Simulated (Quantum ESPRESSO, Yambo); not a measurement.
# Quasiparticle gap of SnSeS (1T monolayer (Janus)) in Yambo, part 2 of 3

Wanted: ground state, empty states, screening and self-energy for SnSeS (1T monolayer (Janus)).

Quantum ESPRESSO 7.5 and Yambo 5.3.0; PBE and many-body steps on it, plane waves. Known limits of the many-body steps: not at the basis limit; no spin-orbit coupling.

So far. Step 2 (Ground state): The gap is indirect, with the least direct gap 0.38 eV higher. Step 3 (Bands along the symmetry lines): The gap is 0.962 eV, −0.059 eV from the run before at this level.

### 4. Empty states on the mesh, 6×6×1 mesh, 387 bands

Level of this step: DFT, PBE, plane waves, norm-conserving pseudopotentials (Quantum ESPRESSO).

The sums over transitions need many empty states on a uniform mesh; this step solves for them.

File pw.in:

```
&control
  calculation = 'nscf'
  prefix = 'x'
  outdir = 'o'
  pseudo_dir = 'pseudo'
/
&system
  ibrav = 0
  nat = 3
  ntyp = 3
  ecutwfc = 104.0
  nbnd = 387
  force_symmorphic = .true.
/
&electrons
  conv_thr = 1e-9
  electron_maxstep = 80
  diago_full_acc = .true.
  diago_thr_init = 5e-6
/
ATOMIC_SPECIES
  Sn 118.71 Sn.upf
  S 32.06 S.upf
  Se 78.971 Se.upf
CELL_PARAMETERS angstrom
  3.7894614541 -0.0000000000 0.0000000000
  -1.8947307270 3.2817698859 0.0000000000
  0.0000000000 0.0000000000 15.0000000000
ATOMIC_POSITIONS crystal
  Sn 0.0000000000 0.0000000000 0.5034423707
  S 0.3333333333 0.6666666667 0.6008069445
  Se 0.6666666667 0.3333333333 0.3957506848
K_POINTS automatic
  6 6 1 0 0 0
```

Started as:

```
OMP_NUM_THREADS=1 mpirun -n 4 pw.x -nk 4 -in pw.in > pw.out
```

Output:

```text
[banner, memory and clock lines left out]
Program PWSCF v.7.5 starts

     Atomic positions and unit cell read from directory:
     o/x.save/

     Message from routine setup:
     using ibrav=0 with symmetry is DISCOURAGED, use correct ibrav instead

     G-vector sticks info

     bravais-lattice index     =            0
     lattice parameter (alat)  =       7.1610  a.u.
     unit-cell volume          =    1258.8485 (a.u.)^3
     number of atoms/cell      =            3
     number of atomic types    =            3
     number of electrons       =        52.00
     number of Kohn-Sham states=          387
     kinetic-energy cutoff     =     104.0000  Ry
     charge density cutoff     =     416.0000  Ry
     Exchange-correlation= PBE
                           (   1   4   3   4   0   0   0)

     celldm(1)=   7.161044  celldm(2)=   0.000000  celldm(3)=   0.000000
     celldm(4)=   0.000000  celldm(5)=   0.000000  celldm(6)=   0.000000

     crystal axes: (cart. coord. in units of alat)
               a(1) = (   1.000000  -0.000000   0.000000 )
               a(2) = (  -0.500000   0.866025   0.000000 )
               a(3) = (   0.000000   0.000000   3.958346 )

     reciprocal axes: (cart. coord. in units 2 pi/alat)
               b(1) = (  1.000000  0.577350 -0.000000 )
               b(2) = (  0.000000  1.154701 -0.000000 )
               b(3) = ( -0.000000 -0.000000  0.252631 )
     Pseudo is Norm-conserving + core correction, Zval = 22.0
     Generated using ONCVPSP code by D. R. Hamann
     Using radial grid of 1628 points,  6 beta functions with:
     Pseudo is Norm-conserving + core correction, Zval =  6.0
     Generated using ONCVPSP code by D. R. Hamann
     Using radial grid of 1146 points,  6 beta functions with:
     Pseudo is Norm-conserving + core correction, Zval = 24.0
     Generated using ONCVPSP code by D. R. Hamann
     Using radial grid of 1214 points,  6 beta functions with:
     Sn               22.00   118.71000     Sn( 1.00)
     S                 6.00    32.06000     S ( 1.00)
     Se               24.00    78.97100     Se( 1.00)

      6 Sym. Ops. (no inversion) found

   Cartesian axes

     site n.     atom                  positions (alat units)
         1        Sn     tau(   1) = (   0.0000000   0.0000000   1.9927991  )
         2        S      tau(   2) = (  -0.0000000   0.5773503   2.3782018  )
         3        Se     tau(   3) = (   0.5000000   0.2886751   1.5665182  )

     number of k points=     7
                       cart. coord. in units 2pi/alat
        k(    1) = (   0.0000000   0.0000000   0.0000000), wk =   0.0555556
        k(    2) = (   0.0000000   0.1924501   0.0000000), wk =   0.3333333
        k(    3) = (   0.0000000   0.3849002   0.0000000), wk =   0.3333333
        k(    4) = (   0.0000000  -0.5773503   0.0000000), wk =   0.1666667
        k(    5) = (   0.1666667   0.2886751   0.0000000), wk =   0.3333333
        k(    6) = (   0.1666667   0.4811252   0.0000000), wk =   0.6666667
        k(    7) = (   0.3333333   0.5773503   0.0000000), wk =   0.1111111

     Dense  grid:   180431 G-vectors     FFT dimensions: (  48,  48, 192)

     The potential is recalculated from file :
     o/x.save/charge-density

     Starting wfcs are   30 randomized atomic wfcs +  357 random wfcs

     Band Structure Calculation

     End of band structure calculation

          k = 0.0000 0.0000 0.0000 ( 22611 PWs)   bands (ev):

  -207.3500-146.8413-146.8413-146.8098-129.6006 -85.3782 -85.3782 -85.3730
   -47.0240 -47.0240 -46.9949 -46.9949 -46.9845 -21.5831 -21.5831 -21.5534
   -21.5370 -21.5370 -13.8862 -12.4251  -5.8099  -1.5106  -1.3414  -1.3414
    -0.4541  -0.4541   1.1896   2.8234   4.3414   4.3414   4.9583   5.5295
[...]
[... 37 further rows ...]
[...]
91.1902  91.2956  91.3519

          k = 0.0000 0.1925 0.0000 ( 22592 PWs)   bands (ev):

  -207.3500-146.8413-146.8413-146.8098-129.6006 -85.3783 -85.3783 -85.3730
[...]
[... 37 further rows ...]
[...]
90.5424  90.7941  90.8621

          k = 0.0000 0.3849 0.0000 ( 22564 PWs)   bands (ev):

  -207.3500-146.8413-146.8413-146.8098-129.6006 -85.3785 -85.3783 -85.3730
[...]
23.9340  24.7912  24.8204  24.9983  25.3696  25.3765  25.7798  26.0355
     [... 37 further rows ...]
    86.7718  87.0622  87.1276  87.2922  87.5402  87.5425  87.8268  88.0770
    88.3349  88.4679  88.6552

          k = 0.0000-0.5774 0.0000 ( 22552 PWs)   bands (ev):

     [... further k-points ...]

     highest occupied, lowest unoccupied level (ev):    -0.4541    0.5076

     XML data file, pseudopotentials, collected wavefunctions
```

Wall time 4.8 min (4 MPI ranks of Arm Neoverse V1, shared host); peak memory 3.2 GiB; 19 min of CPU time.

This step gave:

| Quantity | Value |
| --- | --- |
| gap | 0.9617 eV |
| k of the valence top | 0, 0, 0 |
| k of the conduction bottom | 0, -0.5, 0 |
| least direct gap | 1.359 eV |
| k points computed | 7 |
| lowest point of the top converged band, above the valence top | 89.0250 eV |

On this mesh the gap is 0.962 eV.

### 5. Conversion and set-up

This step: Yambo 5.3.0; conversion and set-up on PBE, plane waves, norm-conserving pseudopotentials.

The states are converted to the many-body program's format and the q mesh is built.

Started as:

```
(cd o/x.save; p2y > p2y.log; mv SAVE ../..); yambo > setup.log
```

Output:

```text
 Yambo, version 5.3.0

 [02] CORE Variables Setup
 =========================

  [02.01] Unit cells
  ==================

  Cell kind             :  HCP
  Atoms in the cell     :  Sn  S  Se
  number of Sn atoms    :  1
  number of S  atoms    :  1
  number of Se atoms    :  1

  List of atomic masses
  Mass of Sn    :  118.7100
  Mass of S     :  32.06000
  Mass of Se    :  78.97100

  List of atomic coordinates    : [cc]
  Sn1       :   0.00000   0.00000  14.27052  order 1
  S1       : -0.29506E-09   4.1344       17.030      order 2
  Se1       :   3.58052   2.06722  11.21791  order 3

  Alat factors          :   7.16104   6.20165  28.34589 [a.u.]
  Direct lattice volume :   1258.85    [a.u.]
  Direct lattice vectors:  A[ 1 ]  A[ 2 ]  A[ 3 ]
   A[ 1 ]:  1.000000 -0.000000  0.000000  [iru]
   7.161044 -0.000000  0.000000  [cc]
   A[ 2 ]: -0.500000  1.000000  0.000000  [iru]
  -3.580522  6.201646  0.000000  [cc]
   A[ 3 ]:  0.000000  0.000000  1.000000  [iru]
    0.00000   0.00000  28.34589  [cc]

  Recip. lattice volume :  0.197045 [a.u.]
  Recip. lattice vectors:  B[ 1 ]  B[ 2 ]  B[ 3 ]
   B[ 1 ]:  1.000000  0.500000  0.000000  [iku]
   0.877412  0.506574 -0.000000  [cc]
   B[ 2 ]:  0.000000  1.000000  0.000000  [iku]
   0.000000  1.013148 -0.000000  [cc]
   B[ 3 ]:  0.000000  0.000000  1.000000  [iku]
  -0.000000 -0.000000  0.221661  [cc]

  [02.02] Symmetries
  ==================

  Inversion symmetry    : yes
  Spatial inversion     : no
  Inversion index       :   7
  K-space Time-reversal : yes
  Magnetic symmetries   : no
  Time-reversal derived K-space symmetries:   7  12
  Group table correct   : yes
  Symmetries units      :  [cc]

   [S  1]:   1.0000       0.0000       0.0000     -0.11989E-15   1.0000       0.0000       0.0000       0.0000       1.0000
   [S  2]: -0.500000  0.866025  0.000000 -0.866025 -0.500000  0.000000  0.000000  0.000000  1.000000
   [S  3]: -0.500000 -0.866025  0.000000  0.866025 -0.500000  0.000000  0.000000  0.000000  1.000000
   [S  4]:  -1.0000       0.0000       0.0000      0.30471E-10   1.0000       0.0000       0.0000       0.0000       1.0000
   [S  5]:  0.500000  0.866025  0.000000  0.866025 -0.500000  0.000000  0.000000  0.000000  1.000000
   [S  6]:  0.500000 -0.866025  0.000000 -0.866025 -0.500000  0.000000  0.000000  0.000000  1.000000
   [S* 7]:  -1.0000      -0.0000      -0.0000      0.11989E-15  -1.0000      -0.0000      -0.0000      -0.0000      -1.0000
   [S* 8]:  0.500000 -0.866025 -0.000000  0.866025  0.500000 -0.000000 -0.000000 -0.000000 -1.000000
   [S* 9]:  0.500000  0.866025 -0.000000 -0.866025  0.500000 -0.000000 -0.000000 -0.000000 -1.000000
   [S*10]:   1.0000      -0.0000      -0.0000     -0.30471E-10  -1.0000      -0.0000      -0.0000      -0.0000      -1.0000
   [S*11]: -0.500000 -0.866025 -0.000000 -0.866025  0.500000 -0.000000 -0.000000 -0.000000 -1.000000
[...]
K/Q-points units:
  rlu = crystal or reduced units; cc = cartesian coordinates; iku = interal k-units

  K [1]          [rlu]:  0.000000  0.000000  0.000000
         WF components:  22611
  K [2]          [rlu]:  0.000000  0.166667  0.000000
         WF components:  22592
  K [3]          [rlu]:  0.000000  0.333333  0.000000
         WF components:  22564
  K [4]          [rlu]:  0.000000 -0.500000  0.000000
         WF components:  22552
  K [5]          [rlu]:  0.166667  0.166667  0.000000
         WF components:  22559
  K [6]          [rlu]:  0.166667  0.333333  0.000000
         WF components:  22531
  K [7]          [rlu]:  0.333333  0.333333  0.000000
         WF components:  22452

  [02.05] Energies & Occupations
  ==============================

  [X] === General ===
  [X] Electronic Temperature                        :  0.000000  0.000000 [eV K]
  [X] Bosonic    Temperature                        :  0.000000  0.000000 [eV K]
  [X] Finite Temperature mode                       : no
  [X] El. density                                   :  0.27876E+24 [cm-3]
  [X] Fermi Level                                   : -0.454077 [eV]

  [X] === Gaps and Widths ===
  [X] Conduction Band Min                           :  0.961698 [eV]
  [X] Valence Band Max                              :  0.000000 [eV]
  [X] Filled Bands                                  :  26
  [X] Empty Bands                                   :    27   387
  [X] Direct Gap                                    :  1.358854 [eV]
  [X] Direct Gap localized at k                     :   4
  [X] Indirect Gap                                  :  0.961698 [eV]
  [X] Indirect Gap between kpts                     :   1   4
  [X] Last valence band width                       :  0.774653 [eV]
  [X] 1st conduction band width                     :  1.298098 [eV]

  E @ K [1]:  [eV]
  -206.8959 -146.3872 -146.3872 -146.3557 -129.1465  -84.9241  -84.9241  -84.9189
[...]
occ @ K [1]
[...]
E @ K [2]:  [eV]
[...]
occ @ K [2]
[...]
E @ K [3]:  [eV]
[...]
occ @ K [3]
[...]
E @ K [4]:  [eV]
[...]
occ @ K [4]
[...]
E @ K [5]:  [eV]
[...]
occ @ K [5]
[...]
E @ K [6]:  [eV]
[...]
occ @ K [6]
[...]
E @ K [7]:  [eV]
[...]
occ @ K [7]
[...]
0.000000  0.000000  0.000000  0.000000  0.000000  0.000000  0.000000  0.000000
   0.000000  0.000000  0.000000  0.000000  0.000000  0.000000  0.000000  0.000000

 [03] Transferred momenta grid and indexing
 ==========================================

 IBZ Q-points                                      :   7
 BZ  Q-points                                      :   36

 K/Q-points units:
 rlu = crystal or reduced units; cc = cartesian coordinates; iku = interal k-units

 Q [1]          [rlu]:  0.000000  0.000000  0.000000
 Q [2]          [rlu]: -0.23073E-16  0.16667       0.0000
 Q [3]          [rlu]: -0.46145E-16  0.33333       0.0000
 Q [4]          [rlu]:  0.69218E-16 -0.50000       0.0000
 Q [5]          [rlu]:  0.166667  0.166667  0.000000
 Q [6]          [rlu]:  0.166667  0.333333  0.000000
 Q [7]          [rlu]:  0.333333  0.333333  0.000000

  [03.01] X indexes
  =================

   [03.01.01] Sigma indexes
   ========================

 [06] Game Over & Game summary
```

[end of part 2 of 3]

[Paths, hosts, dates, memory and timing lines, banners, echoed tables and standing remarks are left out of the program output.]

[Logs are printed without paths, hosts, clocks, repeated set-up lines and the standing remarks that a program may print on its own settings, such as how far it seeks lower states.]

[Runs of the session that timed out or met a known fault of the program may be left out.]

[Hosts, paths, dates, database ids (printed as entryN), source tags and the programs' standing remarks are cut or masked in the printed files.]
